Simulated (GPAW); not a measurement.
# Settings that the conductance of an Os chain with an O atom bridging one bond needs, part 2 of 3

Wanted: a convergence study of zero-bias transport through an Os chain with an O atom bridging one bond, with run times.

GPAW 26.7.0; GPAW LCAO, PAW setups; Landauer transmission from Green's functions with principal layers (ASE), zero bias.

So far, transmission at the Fermi level (one spin): step 2 (the reference run) 4.39; step 3 (k-points along the lead 2) 4.39; step 4 (k-points along the lead 4) 4.40; step 5 (k-points along the lead 8) 4.39; step 8 (SCF mesh 1×1×1) 4.36.

### Step 9. K-points along the junction cell: kz = 2

run.py

```python
import json
import numpy as np
from ase import Atoms
from ase.transport.calculators import TransportCalculator
from gpaw import GPAW, FermiDirac
from gpaw.lcao.tools import get_lcao_hamiltonian
from scipy.linalg import eigh

# The junction with lead layers at both ends, along the third cell vector
device = Atoms(
    ['Os', 'Os', 'Os', 'Os', 'Os', 'Os', 'Os', 'O', 'Os', 'Os', 'Os', 'Os', 'Os', 'Os', 'Os'],
    positions=[
        [4.50000, 4.50000, 1.14000],
        [4.50000, 4.50000, 3.42000],
        [4.50000, 4.50000, 5.70000],
        [4.50000, 4.50000, 7.98000],
        [4.50000, 4.50000, 10.26000],
        [4.50000, 4.50000, 12.54000],
        [4.50000, 4.50000, 14.82000],
        [5.57087, 4.50000, 16.06000],
        [4.50000, 4.50000, 17.30000],
        [4.50000, 4.50000, 19.58000],
        [4.50000, 4.50000, 21.86000],
        [4.50000, 4.50000, 24.14000],
        [4.50000, 4.50000, 26.42000],
        [4.50000, 4.50000, 28.70000],
        [4.50000, 4.50000, 30.98000]],
    cell=[[9.0, 0.0, 0.0], [0.0, 9.0, 0.0], [0.0, 0.0, 32.12]],
    pbc=True)

# One principal layer of the lead: the first 5 atoms of the device
lead = Atoms(
    ['Os', 'Os', 'Os', 'Os', 'Os'],
    positions=[
        [4.50000, 4.50000, 1.14000],
        [4.50000, 4.50000, 3.42000],
        [4.50000, 4.50000, 5.70000],
        [4.50000, 4.50000, 7.98000],
        [4.50000, 4.50000, 10.26000]],
    cell=[[9.0, 0.0, 0.0], [0.0, 9.0, 0.0], [0.0, 0.0, 11.4]],
    pbc=True)

settings = dict(mode='lcao', basis='dzp', xc='PBE', h=0.18,
                occupations=FermiDirac(0.1), maxiter=250,
                mixer=dict(beta=0.1, nmaxold=8, weight=100.0),
                convergence=dict(density=0.0001))
energies = np.arange(-2, 2 + 1e-9, 0.05)
eta = 0.0001
n1, n2 = 1, 1
# k and -k transmit alike, so half of the mesh across the current serves
mesh = [(i, j) for i in range(n1) for j in range(n2) if (i, j) <= (-i % n1, -j % n2)]
weights = np.array([1 if (i, j) == (-i % n1, -j % n2) else 2 for i, j in mesh]) / (n1 * n2)

# [... helper functions left out ...]
fermi_lead = ground_state(lead, (1, 1, 10), 'lead.txt')
fermi_device = ground_state(device, (1, 1, 2), 'device.txt')
# [... loop over the mesh left out, but for ...]
        # Shift the lead onto the potential of the device's first layer
        shift = ((H[:, 0, 0] - H0[:, 0, 0]) / S0[0, 0]).real.mean()
# [...]
kT = 8.617333e-5 * 300
bias = [0.1, 0.2, 0.5, 1.0, 1.5, 2.0]
# [... integrals and printing left out ...]
```

Started as:

```
> OMP_NUM_THREADS=1 OPENBLAS_NUM_THREADS=1 python run.py
```

What it wrote:

```text
basis functions: device 391, principal layer 135
Fermi level: lead -3.4537 eV, device -3.4124 eV; lead shifted by -0.0108 eV
largest coupling past the next layer 1.09e-06 eV, largest misfit of the first layer 0.065 eV
  E-E_F (eV)   T (one spin)  [channel counts left out]
    -2.000    1.9153e+00
    -1.950    1.9759e+00
    -1.900    2.0339e+00
    -1.850    2.0900e+00
    -1.800    2.1453e+00
    -1.750    2.2014e+00
    -1.700    2.2606e+00
    -1.650    2.3248e+00
    -1.600    2.3963e+00
    -1.550    2.4782e+00
    -1.500    2.5741e+00
    -1.450    2.6889e+00
    -1.400    2.8220e+00
    -1.350    2.8839e+00
    -1.300    3.3121e+00
    -1.250    4.1166e+00
[...]
1.650    1.1101e+00
     1.700    1.0871e+00
     1.750    1.0676e+00
     1.800    1.0513e+00
     1.850    1.0379e+00
     1.900    1.0272e+00
     1.950    1.0189e+00
     2.000    1.0128e+00
conductance at 300 K: 4.3671 G0 a cell; thermopower 2.221 uV/K
current from the zero-bias T(E) at 0.1 V: 33.82 uA
current from the zero-bias T(E) at 0.2 V: 67.543 uA
current from the zero-bias T(E) at 0.5 V: 167.02 uA
current from the zero-bias T(E) at 1.0 V: 318.18 uA
current from the zero-bias T(E) at 1.5 V: 455.27 uA
current from the zero-bias T(E) at 2.0 V: 589.13 uA
```

The job ended after 3 min (1 thread of Arm Neoverse V2, shared host; peak memory 1.9 GiB).

This step gave:

- conductance: 4.367 G₀
- thermopower: 2.221 μV/K
- largest misfit of the first principal layer: 0.06513 eV
- shift that aligns the lead: -0.01085 eV
- transmission at the Fermi level (one spin): 4.374

One spin. Table of transmission, zone mean by energy, zero at the Fermi level:

```csv
energy (eV),"transmission, zone mean"
-2.00,1.92
-1.85,2.09
-1.70,2.26
-1.60,2.40
-1.45,2.69
-1.30,3.31
-1.15,4.50
-1.05,4.67
-0.90,4.74
-0.75,4.67
-0.60,4.59
-0.50,4.56
-0.35,4.54
-0.20,4.53
-0.05,4.43
0.00,4.37
0.05,4.30
0.20,4.01
0.35,3.47
0.50,2.59
0.60,2.49
0.75,2.34
0.90,2.17
1.05,1.99
1.15,1.86
1.30,1.43
1.45,1.25
1.60,1.14
1.70,1.09
1.85,1.04
2.00,1.01
```

Not self-consistent under bias; the bias window is split evenly. Table of current through one cell, from the zero-bias transmission by bias:

```csv
bias (V),"current through one cell, from the zero-bias transmission (mA)"
0.100,0.0338
0.200,0.0675
0.500,0.167
1.000,0.318
1.500,0.455
2.000,0.589
```

The conductance, 4.37 G₀, lies 0.3 % below that of the base run.

### Step 10. K-points along the junction cell: kz = 6

Changes to run.py since step 9:

```diff
@@ -55,3 +55,3 @@
 fermi_lead = ground_state(lead, (1, 1, 10), 'lead.txt')
-fermi_device = ground_state(device, (1, 1, 2), 'device.txt')
+fermi_device = ground_state(device, (1, 1, 6), 'device.txt')
 # [... loop over the mesh left out, but for ...]
```

What it wrote:

```text
basis functions: device 391, principal layer 135
Fermi level: lead -3.4537 eV, device -3.4248 eV; lead shifted by 0.0030 eV
largest coupling past the next layer 1.09e-06 eV, largest misfit of the first layer 0.067 eV
  E-E_F (eV)   T (one spin)  [channel counts left out]
    -2.000    1.8968e+00
    -1.950    1.9568e+00
    -1.900    2.0146e+00
[...]
1.950    1.0213e+00
     2.000    1.0147e+00
conductance at 300 K: 4.3908 G0 a cell; thermopower 2.039 uV/K
current from the zero-bias T(E) at 0.1 V: 34.001 uA
current from the zero-bias T(E) at 0.2 V: 67.888 uA
current from the zero-bias T(E) at 0.5 V: 167.74 uA
current from the zero-bias T(E) at 1.0 V: 319.6 uA
current from the zero-bias T(E) at 1.5 V: 457.23 uA
current from the zero-bias T(E) at 2.0 V: 591.52 uA
```

Wall time 3.6 min (1 thread); peak memory 1.9 GiB.

The conductance, 4.39 G₀, lies 0.2 % above that of the base run.

### Step 11. Convergence in the k-points along the junction cell

The runs and the base run on one axis.

This step: convergence of the conductance (GPAW 26.7.0).

Table of conductance by k-points along the junction cell:

```csv
k-points along the junction cell,conductance (G₀)
1.00,4.35
2.00,4.37
3.00,4.38
6.00,4.39
```

### Step 12. Varying the periods in a principal layer

A principal layer must be long enough that orbitals couple only to the neighbouring layers.

This step: GPAW LCAO, PAW setups; Landauer transmission from Green's functions with principal layers (ASE), zero bias (GPAW 26.7.0).

Changes to run.py since step 10:

```diff
@@ -30,5 +30,5 @@
 
-# One principal layer of the lead: the first 5 atoms of the device
+# One principal layer of the lead: the first 3 atoms of the device
 lead = Atoms(
-    ['Os', 'Os', 'Os', 'Os', 'Os'],
+    ['Os', 'Os', 'Os'],
     positions=[
@@ -36,6 +36,4 @@
         [4.50000, 4.50000, 3.42000],
-        [4.50000, 4.50000, 5.70000],
-        [4.50000, 4.50000, 7.98000],
-        [4.50000, 4.50000, 10.26000]],
-    cell=[[9.0, 0.0, 0.0], [0.0, 9.0, 0.0], [0.0, 0.0, 11.4]],
+        [4.50000, 4.50000, 5.70000]],
+    cell=[[9.0, 0.0, 0.0], [0.0, 9.0, 0.0], [0.0, 0.0, 6.84]],
     pbc=True)
@@ -54,4 +52,4 @@
 # [... helper functions left out ...]
-fermi_lead = ground_state(lead, (1, 1, 10), 'lead.txt')
-fermi_device = ground_state(device, (1, 1, 6), 'device.txt')
+fermi_lead = ground_state(lead, (1, 1, 17), 'lead.txt')
+fermi_device = ground_state(device, (1, 1, 3), 'device.txt')
 # [... loop over the mesh left out, but for ...]
```

What it wrote:

```text
basis functions: device 391, principal layer 81
Fermi level: lead -3.4528 eV, device -3.4200 eV; lead shifted by -0.0041 eV
largest coupling past the next layer 3.47e-02 eV, largest misfit of the first layer 0.035 eV
  E-E_F (eV)   T (one spin)  [channel counts left out]
    -2.000    2.3819e+00
    -1.950    2.4323e+00
    -1.900    2.4828e+00
    -1.850    2.5333e+00
    -1.800    2.5848e+00
    -1.750    2.6403e+00
    -1.700    2.7241e+00
    -1.650    2.7197e+00
    -1.600    2.8004e+00
    -1.550    2.8807e+00
    -1.500    2.9733e+00
    -1.450    3.0844e+00
    -1.400    3.2155e+00
    -1.350    3.2991e+00
    -1.300    3.6577e+00
    -1.250    4.4634e+00
[...]
1.650    1.3604e+00
     1.700    1.3338e+00
     1.750    1.3112e+00
     1.800    1.2919e+00
     1.850    1.2755e+00
     1.900    1.2619e+00
     1.950    1.2508e+00
     2.000    1.2419e+00
conductance at 300 K: 4.7017 G0 a cell; thermopower 2.737 uV/K
current from the zero-bias T(E) at 0.1 V: 36.375 uA
current from the zero-bias T(E) at 0.2 V: 72.407 uA
current from the zero-bias T(E) at 0.5 V: 175.16 uA
current from the zero-bias T(E) at 1.0 V: 330.04 uA
current from the zero-bias T(E) at 1.5 V: 480.04 uA
current from the zero-bias T(E) at 2.0 V: 627.12 uA
```

Run time: 2.5 min. Hardware: 1 thread; peak memory 1.9 GiB.

Numbers from this step:

```yaml
conductance: 4.702 G₀
largest_coupling_past_the_next_principal_layer: 0.03466 eV
largest_misfit_of_the_first_principal_layer: 0.03474 eV
shift_that_aligns_the_lead: -0.004060 eV
basis_functions_of_a_principal_layer: 81
transmission_at_the_fermi_level_one_spin: 4.729
```

One spin. Transmission, zone mean against energy, zero at the Fermi level:

energy (eV), transmission, zone mean and a bar from the least value:
```
   -2.000       2.38 #########
   -1.800       2.58 ##########
   -1.600       2.80 ############
   -1.400       3.22 ###############
   -1.200       4.73 ###########################
   -1.000       5.10 ##############################
   -0.900       5.12 ##############################
   -0.800       5.09 ##############################
   -0.600       4.96 #############################
   -0.400       4.08 ######################
   -0.200       4.86 ############################
    0.000       4.73 ###########################
    0.200       3.40 #################
    0.250       4.16 #######################
    0.400       3.55 ##################
    0.600       2.80 ############
    0.800       2.58 ##########
    1.000       2.34 #########
    1.200       2.06 ######
    1.400       1.56 ##
    1.600       1.39 #
    1.800       1.29 
    2.000       1.24
```

Not self-consistent under bias; the bias window is split evenly. Current through one cell, from the zero-bias transmission against bias:

```csv
bias (V),"current through one cell, from the zero-bias transmission (mA)"
0.100,0.0364
0.200,0.0724
0.500,0.175
1.000,0.330
1.500,0.480
2.000,0.627
```

The conductance, 4.70 G₀, lies 7.3 % above that of the base run. Couplings past the next layer reach 0.035 eV, too large to drop without error; the matrix elements of the cell's first layer differ from the bulk lead's by up to 0.035 eV. That layer keeps its own values in the calculation, and only beyond it is the lead taken as perfect.

### Step 13. Periods in a principal layer

Changes to run.py since step 12:

```diff
@@ -30,5 +30,5 @@
 
-# One principal layer of the lead: the first 3 atoms of the device
+# One principal layer of the lead: the first 4 atoms of the device
 lead = Atoms(
-    ['Os', 'Os', 'Os'],
+    ['Os', 'Os', 'Os', 'Os'],
     positions=[
@@ -36,4 +36,5 @@
         [4.50000, 4.50000, 3.42000],
-        [4.50000, 4.50000, 5.70000]],
-    cell=[[9.0, 0.0, 0.0], [0.0, 9.0, 0.0], [0.0, 0.0, 6.84]],
+        [4.50000, 4.50000, 5.70000],
+        [4.50000, 4.50000, 7.98000]],
+    cell=[[9.0, 0.0, 0.0], [0.0, 9.0, 0.0], [0.0, 0.0, 9.12]],
     pbc=True)
@@ -52,3 +53,3 @@
 # [... helper functions left out ...]
-fermi_lead = ground_state(lead, (1, 1, 17), 'lead.txt')
+fermi_lead = ground_state(lead, (1, 1, 13), 'lead.txt')
 fermi_device = ground_state(device, (1, 1, 3), 'device.txt')
```

What it wrote:

```text
basis functions: device 391, principal layer 108
Fermi level: lead -3.4548 eV, device -3.4200 eV; lead shifted by -0.0117 eV
largest coupling past the next layer 2.08e-04 eV, largest misfit of the first layer 0.064 eV
  E-E_F (eV)   T (one spin)  [channel counts left out]
    -2.000    1.9028e+00
    -1.950    1.9654e+00
    -1.900    2.0246e+00
    -1.850    2.0813e+00
    -1.800    2.1366e+00
    -1.750    2.1922e+00
    -1.700    2.2502e+00
    -1.650    2.3130e+00
    -1.600    2.3831e+00
    -1.550    2.4633e+00
    -1.500    2.5574e+00
    -1.450    2.6704e+00
    -1.400    2.8036e+00
    -1.350    2.8918e+00
    -1.300    3.1701e+00
    -1.250    4.0942e+00
[...]
1.650    1.1153e+00
     1.700    1.0916e+00
     1.750    1.0714e+00
     1.800    1.0545e+00
     1.850    1.0405e+00
     1.900    1.0291e+00
     1.950    1.0202e+00
     2.000    1.0136e+00
conductance at 300 K: 4.3763 G0 a cell; thermopower 2.271 uV/K
current from the zero-bias T(E) at 0.1 V: 33.893 uA
current from the zero-bias T(E) at 0.2 V: 67.699 uA
current from the zero-bias T(E) at 0.5 V: 167.52 uA
current from the zero-bias T(E) at 1.0 V: 319.22 uA
current from the zero-bias T(E) at 1.5 V: 456.7 uA
current from the zero-bias T(E) at 2.0 V: 590.86 uA
```

The job ended after 2.5 min (1 thread; peak memory 1.9 GiB).

This step gave:

```yaml
conductance: 4.376 G₀
thermopower: 2.271 μV/K
largest_coupling_past_the_next_principal_layer: 2.08e-4 eV
largest_misfit_of_the_first_principal_layer: 0.06425 eV
shift_that_aligns_the_lead: -0.01172 eV
basis_functions_of_a_principal_layer: 108
transmission_at_the_fermi_level_one_spin: 4.382
```

One spin. The transmission, zone mean by energy, zero at the Fermi level:

```csv
energy (eV),"transmission, zone mean"
-2.00,1.90
-1.85,2.08
-1.70,2.25
-1.60,2.38
-1.45,2.67
-1.30,3.17
-1.15,4.47
-1.05,4.67
-0.90,4.74
-0.75,4.68
-0.60,4.61
-0.50,4.57
-0.35,4.55
-0.20,4.54
-0.05,4.45
0.00,4.38
0.05,4.31
0.20,4.04
0.35,3.47
0.50,2.60
0.60,2.50
0.75,2.35
0.90,2.18
1.05,2.00
1.15,1.87
1.30,1.45
1.45,1.26
1.60,1.14
1.70,1.09
1.85,1.04
2.00,1.01
```

Not self-consistent under bias; the bias window is split evenly. Current through one cell, from the zero-bias transmission against bias:

```csv
bias (V),"current through one cell, from the zero-bias transmission (mA)"
0.100,0.0339
0.200,0.0677
0.500,0.168
1.000,0.319
1.500,0.457
2.000,0.591
```

The conductance equals that of the base run to 0.2 %. Couplings past the next layer reach 2.1e-4 eV, small enough to drop; the matrix elements of the cell's first layer differ from the bulk lead's by up to 0.064 eV. That layer keeps its own values in the calculation, and only beyond it is the lead taken as perfect.

### Step 14. Periods in a principal layer

Changes to run.py since step 13:

```diff
@@ -30,5 +30,5 @@
 
-# One principal layer of the lead: the first 4 atoms of the device
+# One principal layer of the lead: the first 6 atoms of the device
 lead = Atoms(
-    ['Os', 'Os', 'Os', 'Os'],
+    ['Os', 'Os', 'Os', 'Os', 'Os', 'Os'],
     positions=[
@@ -37,4 +37,6 @@
         [4.50000, 4.50000, 5.70000],
-        [4.50000, 4.50000, 7.98000]],
-    cell=[[9.0, 0.0, 0.0], [0.0, 9.0, 0.0], [0.0, 0.0, 9.12]],
+        [4.50000, 4.50000, 7.98000],
+        [4.50000, 4.50000, 10.26000],
+        [4.50000, 4.50000, 12.54000]],
+    cell=[[9.0, 0.0, 0.0], [0.0, 9.0, 0.0], [0.0, 0.0, 13.68]],
     pbc=True)
@@ -53,3 +55,3 @@
 # [... helper functions left out ...]
-fermi_lead = ground_state(lead, (1, 1, 13), 'lead.txt')
+fermi_lead = ground_state(lead, (1, 1, 9), 'lead.txt')
 fermi_device = ground_state(device, (1, 1, 3), 'device.txt')
```

What it wrote:

```text
basis functions: device 391, principal layer 162
Fermi level: lead -3.4510 eV, device -3.4200 eV; lead shifted by -0.0010 eV
largest coupling past the next layer 9.57e-15 eV, largest misfit of the first layer 0.222 eV
  E-E_F (eV)   T (one spin)  [channel counts left out]
    -2.000    1.9034e+00
    -1.950    1.9638e+00
    -1.900    2.0219e+00
[...]
1.950    1.0205e+00
     2.000    1.0141e+00
conductance at 300 K: 4.3805 G0 a cell; thermopower 2.069 uV/K
current from the zero-bias T(E) at 0.1 V: 33.923 uA
current from the zero-bias T(E) at 0.2 V: 67.742 uA
current from the zero-bias T(E) at 0.5 V: 167.48 uA
current from the zero-bias T(E) at 1.0 V: 319.15 uA
current from the zero-bias T(E) at 1.5 V: 456.63 uA
current from the zero-bias T(E) at 2.0 V: 590.76 uA
```

Wall time 3 min (1 thread); peak memory 2 GiB.

One spin. Table of transmission, zone mean by energy, zero at the Fermi level:

```csv
energy (eV),"transmission, zone mean"
-2.000,1.90
-1.800,2.13
-1.600,2.38
-1.400,2.80
-1.200,4.33
-1.000,4.71
-0.900,4.74
-0.800,4.72
-0.600,4.60
-0.400,4.56
-0.200,4.54
0.000,4.39
0.200,4.02
0.400,3.23
0.600,2.50
0.800,2.29
1.000,2.07
1.200,1.79
1.400,1.31
1.600,1.14
1.800,1.05
2.000,1.01
```

The conductance equals that of the base run to 0.2 %. Couplings past the next layer reach 9.6e-15 eV, small enough to drop; the matrix elements of the cell's first layer differ from the bulk lead's by up to 0.22 eV. That layer keeps its own values in the calculation, and only beyond it is the lead taken as perfect.

### Step 15. Convergence in the periods in a principal layer

The runs and the base run on one axis.

This step: convergence of the conductance (GPAW 26.7.0).

Conductance against periods in a principal layer:

```csv
periods in a principal layer,conductance (G₀)
3.00,4.70
4.00,4.38
5.00,4.38
6.00,4.38
```

(Part 2 of 3 ends here.)

[Logs are printed without paths, hosts, clocks, repeated set-up lines and the standing remarks that a program may print on its own settings, such as how far it seeks lower states.]

[Hosts, paths, dates, database ids (printed as entryN), source tags and the programs' standing remarks are cut or masked in the printed files.]
